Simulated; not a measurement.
# Simulated STM of W(310), part 2 of 3

Aim: Tersoff-Hamann images and vacuum spectra of W(310).

Plane-wave DFT, PBE-D3(BJ), built-in PAW (the session's first sound run).

So far. Step 2 (Relaxation): The work function of the upper face is 4.10 eV.

## (3) Images and spectra

This step: plane-wave DFT, PBE-D3(BJ), built-in PAW; Tersoff-Hamann images.

In the Tersoff-Hamann model the current follows the density of the states between the Fermi level and the bias, at the tip's place. That density is a faint tail, so the mesh is dense, empty bands are added and converged tightly, and narrow windows give the spectrum.

The input, input.yaml:

```yaml
crystal:
  lattice:
    - [3.16, 0.0, 0.0]
    - [-1.58, 4.9963987, 0.0]
    - [0.0, 0.0, 25.9935176655]
  atoms:
    - { symbol: W, position: [0.9, 0.8, 0.3270046059] }
    - { symbol: W, position: [0.2, 0.4, 0.3654480268] }
    - { symbol: W, position: [0.5, 0.0, 0.4038914477] }
    - { symbol: W, position: [0.7986599279, 0.5974327095, 0.4412775276] }
    - { symbol: W, position: [0.0978897294, 0.1960054949, 0.4805018713] }
    - { symbol: W, position: [0.3989409063, 0.7981230154, 0.5188784734] }
    - { symbol: W, position: [0.6994939829, 0.3994369511, 0.5567002961] }
    - { symbol: W, position: [-0.0026624502, -0.0048752472, 0.596219759] }
    - { symbol: W, position: [0.2956678104, 0.5922155724, 0.6347991694] }
    - { symbol: W, position: [0.6041960446, 0.2097658, 0.665660662] }
kpoints:
  mp_grid: { grid: [20, 12, 1] }
hamiltonian:
  xc: pbe
  dispersion: d3bj
scf:
  occupations: { method: fermi_dirac, width: 0.05 }
  convergence: { dr2_threshold: 1.0e-09 }
  n_extra_bands: 22
efield:
  axis: 3
  dipole_correction: true
  ramp_position: 0.97
  ramp_width: 0.06
output:
  band_densities:
    - { e_range: [-0.3, 0] }
    - { e_range: [-1.0, 0] }
    - { e_range: [-2.0, 0] }
    - { e_range: [0, 0.3] }
    - { e_range: [0, 1.0] }
    - { e_range: [0, 2.0] }
    - { e_range: [-2.0, -1.8] }
    - { e_range: [-1.8, -1.6] }
    - { e_range: [-1.6, -1.4] }
    - { e_range: [-1.4, -1.2] }
    - { e_range: [-1.2, -1.0] }
    - { e_range: [-1.0, -0.8] }
    - { e_range: [-0.8, -0.6] }
    - { e_range: [-0.6, -0.4] }
    - { e_range: [-0.4, -0.2] }
    - { e_range: [-0.2, 0.0] }
    - { e_range: [0.0, 0.2] }
    - { e_range: [0.2, 0.4] }
    - { e_range: [0.4, 0.6] }
    - { e_range: [0.6, 0.8] }
    - { e_range: [0.8, 1.0] }
    - { e_range: [1.0, 1.2] }
    - { e_range: [1.2, 1.4] }
    - { e_range: [1.4, 1.6] }
    - { e_range: [1.6, 1.8] }
    - { e_range: [1.8, 2.0] }
  band_residual_tolerance: 0.0001
  dos: { projected: true, e_range: [-5, 4] }
  write_potential: true
  write_density: true
  volumetric_format: npy
```

Started as:

```bash
$ dft run input.yaml --threads 4 --pin off --max-ram 6144MiB --backend cpu --events-out ev --progress --plain --runs-dir out
```

Numbers of over 12 decimals in the logs are rounded to 6 here.

The log of the run:

```text
[...]
Crystal: 10 atoms, lattice volume = 410.402 Å³
Basis set: ecut = 420 eV, 8067 PW (Γ)
Bands: 92, of which v1, the nominal top of the filled ones, is band 70 counted from 1 (69 counted from 0)
Symmetry: 1 space group operations
[...]
k-points: 122 of 240 (time reversal used)
[...]
SCF iter   1: F=—  HF=-103845.792935 eV  |F-HF|=—  |Δ(HF+E_count)|=         —  Δρ=5.31e-3  dr2=1.61e0  ethr=1.77e-3  p=-0.012 e·Å  D=-5.09e-3 V/Å  ΔV_dip=0.13 eV  dr2_dipole=1.55e-2  V_vac-E_F(+/−)=4.35/4.21 eV  ⟨swp⟩=8.0  Hψ=50666  notcnv=0  defer=525
[...]
SCF iter  11: F=-103845.735414 eV  HF=-103845.735414 eV  |F-HF|=1.75e-10  |Δ(HF+E_count)|=  5.09e-10  Δρ=1.77e-7  dr2=2.91e-10  ethr=1.00e-12  p=-0.003 e·Å  D=-1.19e-3 V/Å  ΔV_dip=0.03 eV  dr2_dipole=1.46e-11  V_vac-E_F(+/−)=4.10/4.07 eV  ⟨swp⟩=18.5  Hψ=44748  notcnv=0
[...]
SCF 1 converged in 11 iterations: F = -103845.735414 eV  dr2 = 2.91e-10
[...]
NSCF: frozen V_eff on 25 k-points
efield: sawtooth ramp at fractional position 0.9700 (kept from the solve that this one continues, or follows in the run), width 0.0600; the density the first Hamiltonian is built on has a dipole p = -0.003 e·Å; the dipole correction subtracts the counter field D = -1.19e-3 V/Å, which shifts the + side's vacuum level by +0.03 eV against the − side's; the planar-averaged density in the ramp window peaks in size at 6.7e-7 e/Å³
[...]
SCF converged after 11 iterations
Free energy (F): -103845.735414 eV
[...]
Internal energy: -103845.674530 eV  (E = F + TS)
E sigma→0 (E₀):  -103845.704972 eV
Entropy (-TS):   -0.060884 eV (-6.088 meV/atom)
Fermi energy:    6.281026 eV
Dipole field:    D = -0.001191 V/Å  (p = -0.002701 e·Å, saw-weighted, corrected)
Work function:   Φ+ = 4.0991 eV   Φ− = 4.0681 eV
[...]
--- Band table (eV; the first three rows and the last of 122) ---
  k-point 0: bands = [... 66 lower, 5.5571, 5.7308, 5.8633, 5.8926, 6.2751, 6.4150, 6.4536, 6.7895, ... 18 higher]
  k-point 1: bands = [... 66 lower, 5.5939, 5.7477, 5.8768, 5.9178, 6.1697, 6.4333, 6.4527, 6.6337, ... 18 higher]
  k-point 2: bands = [... 66 lower, 5.6453, 5.6858, 5.8671, 6.0201, 6.1312, 6.3834, 6.4684, 6.6633, ... 18 higher]
  k-point 121: bands = [... 66 lower, 5.2754, 5.6351, 6.1013, 6.6262, 6.9234, 7.0563, 7.4562, 7.5188, ... 18 higher]
--- Band densities, each state counted as filled ---
  window                                       electrons  max residual (eV)  cut levels
  e_range: [-0.3, 0]                            2.175000             5.3e-6           0
  e_range: [-1, 0]                              7.391667             5.3e-6           0
  e_range: [-2, 0]                             18.358333             5.3e-6           0
  e_range: [0, 0.3]                             2.175000             4.6e-5           0
  e_range: [0, 1]                               9.091667             4.6e-5           0
  e_range: [0, 2]                              20.625000             4.6e-5           0
  e_range: [-2, -1.8]                           2.358333             2.9e-6           0
  e_range: [-1.8, -1.6]                         2.791667             2.9e-6           0
  e_range: [-1.6, -1.4]                         2.150000             1.9e-6           0
  e_range: [-1.4, -1.2]                         1.875000             3.0e-6           0
  e_range: [-1.2, -1]                           1.791667             2.9e-6           0
  e_range: [-1, -0.8]                           1.450000             2.9e-6           0
  e_range: [-0.8, -0.6]                         1.566667             2.2e-6           0
  e_range: [-0.6, -0.4]                         1.391667             2.3e-6           0
  e_range: [-0.4, -0.2]                         1.408333             2.1e-6           0
  e_range: [-0.2, 0]                            1.575000             5.3e-6           0
  e_range: [0, 0.2]                             1.500000             4.6e-5           0
  e_range: [0.2, 0.4]                           1.566667             3.7e-5           0
  e_range: [0.4, 0.6]                           1.900000             4.6e-5           0
  e_range: [0.6, 0.8]                           2.050000             3.5e-5           0
  e_range: [0.8, 1]                             2.075000             3.5e-5           0
  e_range: [1, 1.2]                             2.408333             3.4e-5           0
  e_range: [1.2, 1.4]                           2.250000             3.2e-5           0
  e_range: [1.4, 1.6]                           2.158333             3.1e-5           0
  e_range: [1.6, 1.8]                           2.283333             3.5e-5           0
  e_range: [1.8, 2]                             2.433333             3.1e-5           0
```

Run time: 3.2 min. Hardware: 4 threads of AMD EPYC 7B13 (Zen 3), shared host; peak memory 4.4 GiB.

Reading the cycles: dr2 is the Hartree energy of the density residual (eV), the measure of convergence; HF is the Harris–Foulkes estimate of the energy, which meets the free energy F at convergence.

Numbers from this step:

| Item | Value |
| --- | --- |
| energy at zero smearing | -103845.7050 eV |
| work function, upper face | 4.099 eV |
| work function, lower face | 4.068 eV |
| dipole along the normal | -0.002701 e·Å |
| decay constant at -0.3 V | 1.099 Å⁻¹ |
| decay constant at -1 V | 1.108 Å⁻¹ |
| decay constant at -2 V | 1.130 Å⁻¹ |
| decay constant at +0.3 V | 1.003 Å⁻¹ |
| decay constant at +1 V | 0.9975 Å⁻¹ |
| decay constant at +2 V | 0.9487 Å⁻¹ |
| step between the vacuum levels | 0.03095 eV |

Tip height over the top atom over a1 and a2. Constant current at the density 7.471e-05 e/Å^3, sample bias +1 V.

Values in Å, 12 rows by 16 columns, each cell a mean:
```
4.48 4.48 4.48 4.49 4.49 4.49 4.50 4.50 4.50 4.50 4.49 4.49 4.49 4.48 4.48 4.48
4.37 4.37 4.37 4.37 4.38 4.38 4.38 4.38 4.38 4.38 4.38 4.37 4.37 4.37 4.36 4.36
4.23 4.23 4.24 4.24 4.25 4.25 4.25 4.25 4.24 4.24 4.24 4.23 4.23 4.23 4.23 4.23
4.18 4.19 4.19 4.19 4.19 4.19 4.19 4.19 4.19 4.19 4.19 4.18 4.18 4.18 4.18 4.18
4.24 4.24 4.24 4.24 4.24 4.24 4.24 4.24 4.24 4.25 4.25 4.25 4.25 4.25 4.25 4.24
4.35 4.35 4.35 4.35 4.35 4.35 4.35 4.35 4.35 4.36 4.36 4.36 4.36 4.36 4.36 4.36
4.49 4.49 4.49 4.49 4.49 4.49 4.49 4.50 4.50 4.50 4.50 4.50 4.50 4.50 4.50 4.50
4.58 4.58 4.58 4.58 4.58 4.58 4.59 4.59 4.59 4.59 4.59 4.59 4.59 4.59 4.59 4.59
4.65 4.65 4.65 4.65 4.65 4.66 4.66 4.66 4.66 4.66 4.66 4.66 4.66 4.66 4.66 4.66
4.67 4.67 4.67 4.67 4.67 4.68 4.68 4.68 4.68 4.68 4.68 4.68 4.68 4.68 4.68 4.67
4.65 4.65 4.65 4.65 4.65 4.66 4.66 4.66 4.66 4.66 4.66 4.66 4.66 4.65 4.65 4.65
4.59 4.59 4.59 4.60 4.60 4.60 4.60 4.61 4.61 4.61 4.60 4.60 4.60 4.60 4.59 4.59
```
Columns: a1 from 0 to 0.958; rows upwards: a2 from 0 to 0.944.

Tip height over the top atom over a1 and a2. Constant current at the density 7.334e-06 e/Å^3, sample bias -0.3 V.

Ten even steps from '0' (4.31 Å) to '9' (4.64 Å):
```
222211111000000111122222
111100000000000000011111
000000000000000000000000
111110000000000111111111
222222222222222222222222
333333333333333333333333
555555555555555444444444
666666666666666666666666
777888888877777777777777
888999999888888888888888
999999999999888888888899
999999999999888888889999
999999999988888888888999
999999888887777777788888
888888777766666666677778
777666665555555555566666
555555444333333334444555
433333322221112222333333
```
Columns: a1 from 0 to 0.958; rows upwards: a2 from 0 to 0.944.

Tip height over the top atom over a1 and a2. Constant current at the density 5.733e-04 e/Å^3, sample bias -1 V.

Ten even steps from '_' (2.74 Å) to '@' (3.20 Å):
```
::::::::::::........................::::::::::::
..________________________________________......
________________________________________________
________________________________________________
__................................______________
::::::::::::----------::::::::::::::..........::
----========================--------------------
++++++++++********++++++++++++++============++++
****##################**************************
%%%%%%%%%%%%%%%%%%%%%%##########################
@@@@@@@@@@@@@@@@@@@@%%%%%%%%%%%%######%%%%%%%%%%
@@@@@@@@@@@@@@@@@@@@@@%%%%%%%%%%%%%%%%%%%%%%@@@@
@@@@@@@@@@@@@@@@@@@@@@%%%%%%%%%%%%%%%%%%%%@@@@@@
@@@@@@@@@@@@@@@@%%%%%%%%############%%%%%%%%@@@@
%%%%%%%%%%%%%%%%########**********########%%%%%%
##############******++++++++++++++********######
********++++++++========----========++++++++++**
========----------::::::::::::::----------======
```
Columns: a1 from 0 to 0.958; rows upwards: a2 from 0 to 0.944.

Tip height over the top atom over a1 and a2. Constant current at the density 2.108e-05 e/Å^3, sample bias -1 V.

Values in Å, 12 rows by 16 columns, each cell a mean:
```
4.42 4.41 4.41 4.40 4.40 4.40 4.39 4.39 4.39 4.39 4.40 4.40 4.41 4.41 4.41 4.42
4.39 4.39 4.39 4.39 4.38 4.38 4.38 4.38 4.38 4.38 4.38 4.39 4.39 4.39 4.39 4.39
4.40 4.40 4.40 4.40 4.40 4.40 4.40 4.40 4.40 4.40 4.40 4.40 4.40 4.40 4.40 4.40
4.43 4.43 4.44 4.44 4.44 4.44 4.44 4.44 4.44 4.44 4.43 4.43 4.43 4.43 4.43 4.43
4.49 4.49 4.50 4.50 4.50 4.50 4.50 4.50 4.49 4.49 4.49 4.48 4.48 4.48 4.48 4.49
4.54 4.54 4.54 4.55 4.55 4.55 4.54 4.54 4.53 4.53 4.53 4.52 4.52 4.52 4.53 4.53
4.58 4.58 4.59 4.59 4.59 4.59 4.58 4.58 4.57 4.57 4.56 4.56 4.56 4.56 4.57 4.57
4.60 4.60 4.60 4.60 4.60 4.60 4.59 4.59 4.58 4.57 4.57 4.57 4.57 4.58 4.58 4.59
4.59 4.60 4.60 4.60 4.59 4.59 4.58 4.57 4.57 4.56 4.56 4.56 4.57 4.57 4.58 4.59
4.57 4.57 4.57 4.57 4.56 4.56 4.55 4.54 4.54 4.53 4.53 4.54 4.54 4.55 4.56 4.56
4.52 4.52 4.52 4.51 4.51 4.50 4.49 4.48 4.48 4.48 4.48 4.49 4.50 4.50 4.51 4.52
4.47 4.47 4.47 4.46 4.45 4.45 4.44 4.44 4.43 4.44 4.44 4.45 4.45 4.46 4.47 4.47
```
Columns: a1 from 0 to 0.958; rows upwards: a2 from 0 to 0.944.

Density over a1 and a2. Constant height 4.5 Å over the top atom, sample bias -2 V.

Values in units of 1e-5 e/Å³, 12 rows by 16 columns, each cell a mean:
```
2.2 2.2 2.2 2.1 2.1 2.1 2.1 2.1 2.1 2.1 2.1 2.1 2.2 2.2 2.2 2.2
2.1 2.1 2.1 2.1 2.0 2.0 2.0 2.0 2.0 2.0 2.1 2.1 2.1 2.1 2.1 2.1
2.1 2.1 2.1 2.1 2.1 2.1 2.1 2.1 2.1 2.1 2.1 2.1 2.1 2.1 2.1 2.1
2.2 2.2 2.2 2.3 2.3 2.3 2.3 2.3 2.2 2.2 2.2 2.2 2.2 2.2 2.2 2.2
2.5 2.5 2.5 2.5 2.6 2.6 2.5 2.5 2.5 2.5 2.5 2.5 2.4 2.4 2.5 2.5
2.8 2.8 2.8 2.8 2.8 2.8 2.8 2.8 2.7 2.7 2.7 2.7 2.7 2.7 2.7 2.7
3.0 3.1 3.1 3.1 3.1 3.1 3.1 3.0 3.0 2.9 2.9 2.9 2.9 2.9 3.0 3.0
3.2 3.2 3.2 3.2 3.2 3.2 3.2 3.1 3.1 3.0 3.0 3.0 3.0 3.0 3.1 3.1
3.2 3.2 3.2 3.2 3.2 3.1 3.1 3.0 3.0 3.0 3.0 3.0 3.0 3.0 3.1 3.1
3.0 3.1 3.1 3.0 3.0 2.9 2.9 2.9 2.8 2.8 2.8 2.8 2.9 2.9 3.0 3.0
2.7 2.7 2.7 2.7 2.7 2.6 2.6 2.5 2.5 2.5 2.5 2.6 2.6 2.6 2.7 2.7
2.5 2.5 2.4 2.4 2.4 2.3 2.3 2.3 2.3 2.3 2.3 2.3 2.4 2.4 2.4 2.5
```
Columns: a1 from 0 to 0.958; rows upwards: a2 from 0 to 0.944.

The local density of states 4 A over the top atom by energy, zero at the Fermi level; values in e/(Å³ eV):

| energy (eV) | mean over the cell | over W (atom 10) |
| --- | --- | --- |
| -1.90 | 8.7e-6 | 1.1e-5 |
| -1.70 | 1.6e-5 | 1.9e-5 |
| -1.50 | 1.0e-5 | 1.3e-5 |
| -1.30 | 1.7e-5 | 2.0e-5 |
| -1.10 | 2.8e-5 | 3.0e-5 |
| -0.90 | 4.0e-5 | 3.9e-5 |
| -0.70 | 3.9e-5 | 3.8e-5 |
| -0.50 | 8.4e-5 | 9.5e-5 |
| -0.30 | 9.1e-5 | 1.1e-4 |
| -0.10 | 6.8e-5 | 7.7e-5 |
| 0.10 | 1.5e-4 | 1.9e-4 |
| 0.30 | 1.1e-4 | 1.4e-4 |
| 0.50 | 1.2e-4 | 1.6e-4 |
| 0.70 | 3.3e-4 | 5.7e-4 |
| 0.90 | 3.2e-4 | 5.5e-4 |
| 1.10 | 3.8e-4 | 6.2e-4 |
| 1.30 | 2.4e-4 | 4.1e-4 |
| 1.50 | 2.2e-4 | 4.0e-4 |
| 1.70 | 2.7e-4 | 4.6e-4 |
| 1.90 | 2.5e-4 | 4.5e-4 |

States from 0 to 1 eV. Table of planar mean of the window's density by height over the top atom:

| height over the top atom (Å) | planar mean of the window's density (e/Å³) |
| --- | --- |
| 1.50 | 0.0204 |
| 1.75 | 0.0138 |
| 2.00 | 0.00908 |
| 2.25 | 0.00583 |
| 2.50 | 0.00370 |
| 2.75 | 0.00232 |
| 3.00 | 0.00145 |
| 3.25 | 9.0e-4 |
| 3.50 | 5.5e-4 |
| 3.75 | 3.4e-4 |
| 4.00 | 2.0e-4 |
| 4.25 | 1.2e-4 |
| 4.50 | 7.5e-5 |
| 4.75 | 4.5e-5 |
| 5.00 | 2.7e-5 |
| 5.25 | 1.6e-5 |
| 5.50 | 9.5e-6 |
| 5.75 | 5.7e-6 |
| 6.00 | 3.4e-6 |
| 6.25 | 2.0e-6 |
| 6.50 | 1.2e-6 |
| 6.75 | 7.1e-7 |
| 7.00 | 4.3e-7 |

Projected DOS per atom over height of the atomic layer and energy from the Fermi level. Layers: W W W W W W W W W W from below.

Values in states/eV, 22 rows by 10 columns, each cell a mean:
```
0.90 1.53 1.75 1.77 1.98 1.88 1.79 1.71 1.26 1.01
0.82 1.03 1.34 1.56 1.05 1.03 1.47 1.47 1.07 0.86
0.94 0.89 1.10 1.21 1.06 1.13 1.28 1.22 1.03 0.97
1.23 1.09 1.21 1.32 1.21 1.34 1.29 1.20 1.10 1.21
1.33 0.94 1.03 1.07 1.12 1.06 1.04 0.97 0.90 1.17
1.76 1.16 1.04 0.89 0.91 0.91 0.82 0.87 1.05 1.39
1.77 1.14 0.81 0.62 0.78 0.70 0.68 0.83 1.05 1.57
1.60 1.03 0.53 0.61 0.51 0.57 0.67 0.59 1.12 1.38
1.66 0.83 0.45 0.44 0.35 0.40 0.46 0.48 0.70 1.23
1.59 0.82 0.42 0.34 0.40 0.40 0.39 0.40 0.78 1.24
1.36 0.93 0.39 0.48 0.42 0.41 0.48 0.42 0.87 1.15
1.32 0.94 0.53 0.51 0.55 0.63 0.54 0.50 1.01 1.18
1.63 1.14 0.78 0.76 0.93 0.97 0.81 0.68 1.10 1.31
1.71 1.31 1.15 1.00 1.26 1.20 0.99 1.01 1.21 1.53
1.39 1.28 1.23 1.11 1.29 1.27 0.99 1.20 1.24 1.39
1.29 1.44 1.36 1.32 1.16 1.14 1.16 1.26 1.36 1.33
0.98 1.34 1.38 1.27 1.14 1.12 1.17 1.39 1.32 1.22
0.74 1.17 1.55 1.69 1.71 1.74 1.88 1.74 1.40 1.14
0.56 0.61 0.75 0.59 0.54 0.57 0.58 0.72 0.54 0.59
0.77 0.87 1.02 0.79 0.72 0.70 0.76 1.06 0.86 0.87
0.47 0.82 0.97 1.02 0.89 0.85 0.99 0.96 0.87 0.64
0.46 0.71 1.02 1.10 0.94 0.93 1.08 1.03 0.77 0.55
```
Columns: height of the atomic layer (Å) from 8.5 to 17.3 (not evenly spaced); rows upwards: energy from the Fermi level (eV) from -4.97 to 3.29.

Band density in the ca plane at fractional y = 0.000, with atoms of W within 0.2 Å of it.

Ten steps, logarithmic in the rise over the least value, from '0' (0.00 × 1e-2 Å⁻³) to '9' (3.07 × 1e-2 Å⁻³), each cell a mean:
```
34678998875556676666555788887777765432100000
34678888776777666666556678877777765432100000
34677877778988755566666666666788765421100000
34677777778889754566666655556788865321000000
34677777778988755566666665556788865321100000
34678887777887666666666677767778765431100000
34678998776566666666555788887777765432100000
34679999875456677666545788887777765432100000
```
Columns run along c (16.0 Å, from fractional 0.24 to 0.86 of the cell), rows up along a (3.2 Å). Atoms in or near the plane, at fractional coordinates: W at (0.40, 0.50), W at (0.60, 0.00).

Band density in the ca plane at fractional y = 0.000, with atoms of W within 0.2 Å of it.

Values in units of 1e-2 Å⁻³, 5 rows by 16 columns, each cell a mean:
```
0.7 3.7 6.2 3.3 1.5 2.2 2.3 1.7 3.0 5.3 3.9 2.9 1.3 0.2 0.0 0.0
0.7 2.7 3.7 4.5 5.1 2.2 1.9 2.1 1.9 1.7 3.6 4.4 1.4 0.2 0.0 0.0
0.7 2.4 3.0 4.5 6.7 2.6 1.7 2.0 1.7 1.2 3.2 5.2 1.4 0.2 0.0 0.0
0.7 3.0 4.4 4.2 3.6 2.1 2.0 2.0 2.1 2.6 3.8 3.9 1.4 0.2 0.0 0.0
0.6 3.9 6.9 3.0 1.3 2.2 2.2 1.6 3.4 5.6 3.8 2.7 1.3 0.2 0.0 0.0
```
Columns run along c (16.0 Å, from fractional 0.24 to 0.86 of the cell), rows up along a (3.2 Å). Atoms in or near the plane, at fractional coordinates: W at (0.40, 0.50), W at (0.60, 0.00).

Band density in the ca plane at fractional y = 0.000, with atoms of W within 0.2 Å of it.

Ten steps, logarithmic in the rise over the least value, from '0' (0.00 Å⁻³) to '9' (0.20 Å⁻³), each cell a mean:
```
23467999887667777788777899998877654321000000
23467888888778777888877888888887764321000000
23456778889999877788777776678888765321000000
23456677789999877788767766677888865321000000
23456777889999877788777766678888765321000000
23467788889888877888877777788888765321000000
23467899887667777888777899998877654321000000
23468999877667777788777899998776654321000000
```
Columns run along c (16.0 Å, from fractional 0.24 to 0.86 of the cell), rows up along a (3.2 Å). Atoms in or near the plane, at fractional coordinates: W at (0.40, 0.50), W at (0.60, 0.00).

By hand: a state at energy E under a flat barrier decays with κ = 0.512 √(barrier in eV) Å⁻¹. For the window at +0.3 V the mean barrier is 4.10 − (+0.15) = 3.95 eV, so κ = 1.02 Å⁻¹ for states at the zone centre; the fit gives 1.00 Å⁻¹. The two agree.

Over the biases and setpoints the corrugation runs from 0.20 to 1.1 Å.

(Continued in part 3 of 3.)

[Logs are printed without paths, hosts, clocks, repeated set-up lines and the standing remarks that a program may print on its own settings, such as how far it seeks lower states.]

[Hosts, paths, dates, database ids (printed as entryN), source tags and the programs' standing remarks are cut or masked in the printed files.]
